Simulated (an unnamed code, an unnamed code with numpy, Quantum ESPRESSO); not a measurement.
# Li3SI (invented, antiperovskite type): Seebeck coefficient, 900 K against p-type doping, fitted and tested on a withheld row

System: Li3SI (invented, antiperovskite type), 1 I, 1 S and 3 Li in the cell, space group Pm-3m. Cell as run: a = 4.610, b = 4.610, c = 4.610 Å, angles 90.0, 90.0, 90.0°, 5 atoms.

Method: DFT LDA, scalar-relativistic, plane waves, PseudoDojo norm-conserving pseudopotentials (Quantum ESPRESSO 7.5 and the unnamed code). Semilocal functionals usually give gaps that are too small, and light masses that are too light along with them. Spin–orbit coupling is left out, which can shift and split bands of the heavier elements. The structure was built on a prototype and is not known to exist; its stability against other structures was not tested. The cutoff lies under the value recommended for these files.

Boltzmann transport in rigid bands with a constant relaxation time, without phonon drag. Mean of the diagonal.

The table, with one value held back:

```
p-type doping (cm⁻³)  Seebeck coefficient, 900 K (μV/K)
            1.000e17                             1017.4
            1.000e18                              819.0
            3.000e18                              724.3
            1.000e19                              620.7
            3.000e19                              526.2
            1.000e20                                  ?
            3.000e20                              330.9
            1.000e21                              234.5
```

Q: Choose a law, fit it, and give the withheld Seebeck coefficient, 900 K (p-type doping = 1.000e20 cm⁻³).

**Law.** For a non-degenerate semiconductor the Seebeck coefficient moves by (k/e) ln 10 = 198 μV/K for each decade of carriers, a straight line in log10 n. Only rows with |S| over 200 μV/K (a picked bound, near the onset of degeneracy) and past any maximum of |S| are used. In symbols, S = c0 + c1 log10 n, with Seebeck coefficient, 900 K in μV/K.

**Fit.** Least squares on 7 rows: the means are 19.0616 for log10 n and 610.429 for the value; the sums about the means are Sxx = 11.656 and Sxy = -2286.97. So c1 = Sxy/Sxx = -196.204 and c0 = 610.429 − c1 × 19.0616 = 4350.39.

```
p-type doping (cm⁻³)  log10 n  computed      fit  computed − fit
            1.000e17       17    1017.4  1014.92            2.48
            1.000e18       18     819.0   818.72            0.28
            3.000e18   18.477     724.3   725.13           -0.83
            1.000e19       19     620.7   622.51           -1.81
            3.000e19   19.477     526.2   528.92           -2.72
            3.000e20   20.477     330.9   332.72           -1.82
            1.000e21       21     234.5   230.11            4.39
```

The slope is -196 μV/K a decade, 99 % of the non-degenerate 198.

**Prediction.** At p-type doping = 1.000e20 cm⁻³, log10 n = 20, so the law predicts 426.31 μV/K. The computed value is 423.3 μV/K, 3.01 below the prediction (0.7 % of it). The row lies between fitted rows, so this is an interpolation. The miss is 1.3 times the rms residual of the fit, 2.40.

Wall times in the study that this comes from, which may hold more runs than are used here (unnamed code, LDA, Li3SI, 5 atoms, k-mesh 4×4×4, cutoff 1006.8 eV), all on 4 threads of Arm Neoverse V2, shared host:

| run | dense mesh | runs | wall time |
| --- | --- | --- | --- |
| SCF | – | 2 | 1.1 to 1.7 s each |
| SCF, dense-mesh levels and bands, from a saved state | 12×12×12 | 1 | 7.3 s |
| SCF and states at listed k-points, from a saved state | – | 1 | 11 s |

[Launcher and loader lines and one remark on files are left out of these logs.]

[Logs are printed without paths, hosts, clocks, repeated set-up lines and the standing remarks that a program may print on its own settings, such as how far it seeks lower states.]

[Hosts, paths, dates, database ids (printed as entryN), source tags and the programs' standing remarks are cut or masked in the printed files.]
